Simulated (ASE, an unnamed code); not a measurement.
# Settings and their price: coherent Mg-rich inclusion in Li2O (96 atoms)

The cell holds 96 atoms: 32 O, 56 Li and 8 Mg. Its edges and angles: a = 9.220 Å, b = 9.220 Å, c = 9.220 Å, α = 90.0°, β = 90.0°, γ = 90.0°. It derives from Li2O (antifluorite-type) and Mg2O, repeated 2×2×2. Antifluorite-type Li2O (a = 4.61 Å), 2 x 2 x 2 conventional cells, Li replaced by Mg within 3.22 Å of the centre; not relaxed, displaced by a Gaussian of 0.02 Å. Nearest the centre at fractional (0.515, 0.517, 0.522): O85 at 0.31 Å, Mg86 at 1.69 Å, Mg42 at 1.86 Å, Mg69 at 1.90 Å, Mg84 at 1.98 Å, Mg23 at 2.05 Å, Mg32 at 2.13 Å, Mg53 at 2.15 Å.

Geometry: as in the input.

Reference run: Kohn-Sham DFT, PBE, PAW (set soft_2), plane waves (unnamed code), cutoff 420 eV, k-mesh 2×2×2, fermi-dirac smearing of 0.025 eV.

- r.m.s. force component: 0.6053 eV/Å
- pressure: 13.35 GPa
- gap (highest filled to lowest empty level): 0.0097 eV
- SCF cycles: 15
- time: 85 s on 4 threads of Arm Neoverse V2, shared host

**Question.** The same geometry is run again with each of these changes. How far do the results move, and how long does each run take?
- support functions low
- cutoff 200 eV
- functional BLYP
- k-mesh 3×3×3
- Γ point alone
- accuracy high
- magnetization.spin_polarized = true and starting moments = "other"

Differences are against the plane-wave reference (Kohn-Sham DFT, PBE, PAW (set soft_2), plane waves), whose r.m.s. force component is 0.605 eV/Å. Energies are set beside the reference only for runs with its functional, potentials and electron count. The program adds a Pulay correction for the finite basis to its stress, so pressure follows the cutoff otherwise than in a code without one. Times are for 4 threads of Arm Neoverse V2, shared host. The reference's time includes the DOS, ELF and grids, which some other runs skip.

```
                                                               run  Δ force, r.m.s. (meV/Å)  share of r.m.s. force (%)  Δ energy (meV/atom)  Δ pressure (GPa)  cycles     time  host memory (GiB)
                                                         reference                        -                          -                    -                 -      15     85 s                5.2
                                             support functions low                    0.219                     0.0362                -2.62           -0.0289      14    2 min                2.5
                                                     cutoff 200 eV                     77.3                       12.8                 2351             -7.02      14     32 s                2.3
                                                   functional BLYP                     51.3                       8.48                    -             0.992      15     83 s                5.3
                                                      k-mesh 3×3×3                     50.1                       8.28               -0.692            -0.201      13  4.4 min                5.8
                                                     Γ point alone                      266                       44.0                -26.4             -1.21      10    8.5 s                1.1
                                                     accuracy high                    0.021                     0.0035                    0           -1.0e-4      19     91 s                5.3
magnetization.spin_polarized = true and starting moments = "other"                     66.0                       10.9                -1.79            0.0959      28  4.3 min                6.3
```

The change to functional BLYP moves the forces by 51 meV/Å r.m.s. (8.5 %). Left aside here: magnetization.spin_polarized = true and starting moments = "other" (66 meV/Å). Among numerical settings the force difference runs from 0.021 meV/Å (accuracy high) to 266 meV/Å (Γ point alone). The tighter setting k-mesh 3×3×3 moves forces by 8.3 %, so the reference isn't converged in that respect. At 96 atoms the run with support functions low takes roughly 1.4 times the time of plane waves (whose run also made extra analyses, so the like-for-like ratio is larger), in 14 SCF cycles against 15. Differences between support functions and plane waves include what basis error the plane-wave run still has. 

[Logs are printed without paths, hosts, clocks, repeated set-up lines and the standing remarks that a program may print on its own settings, such as how far it seeks lower states.]

[Hosts, paths, dates, database ids (printed as entryN), source tags and the programs' standing remarks are cut or masked in the printed files.]
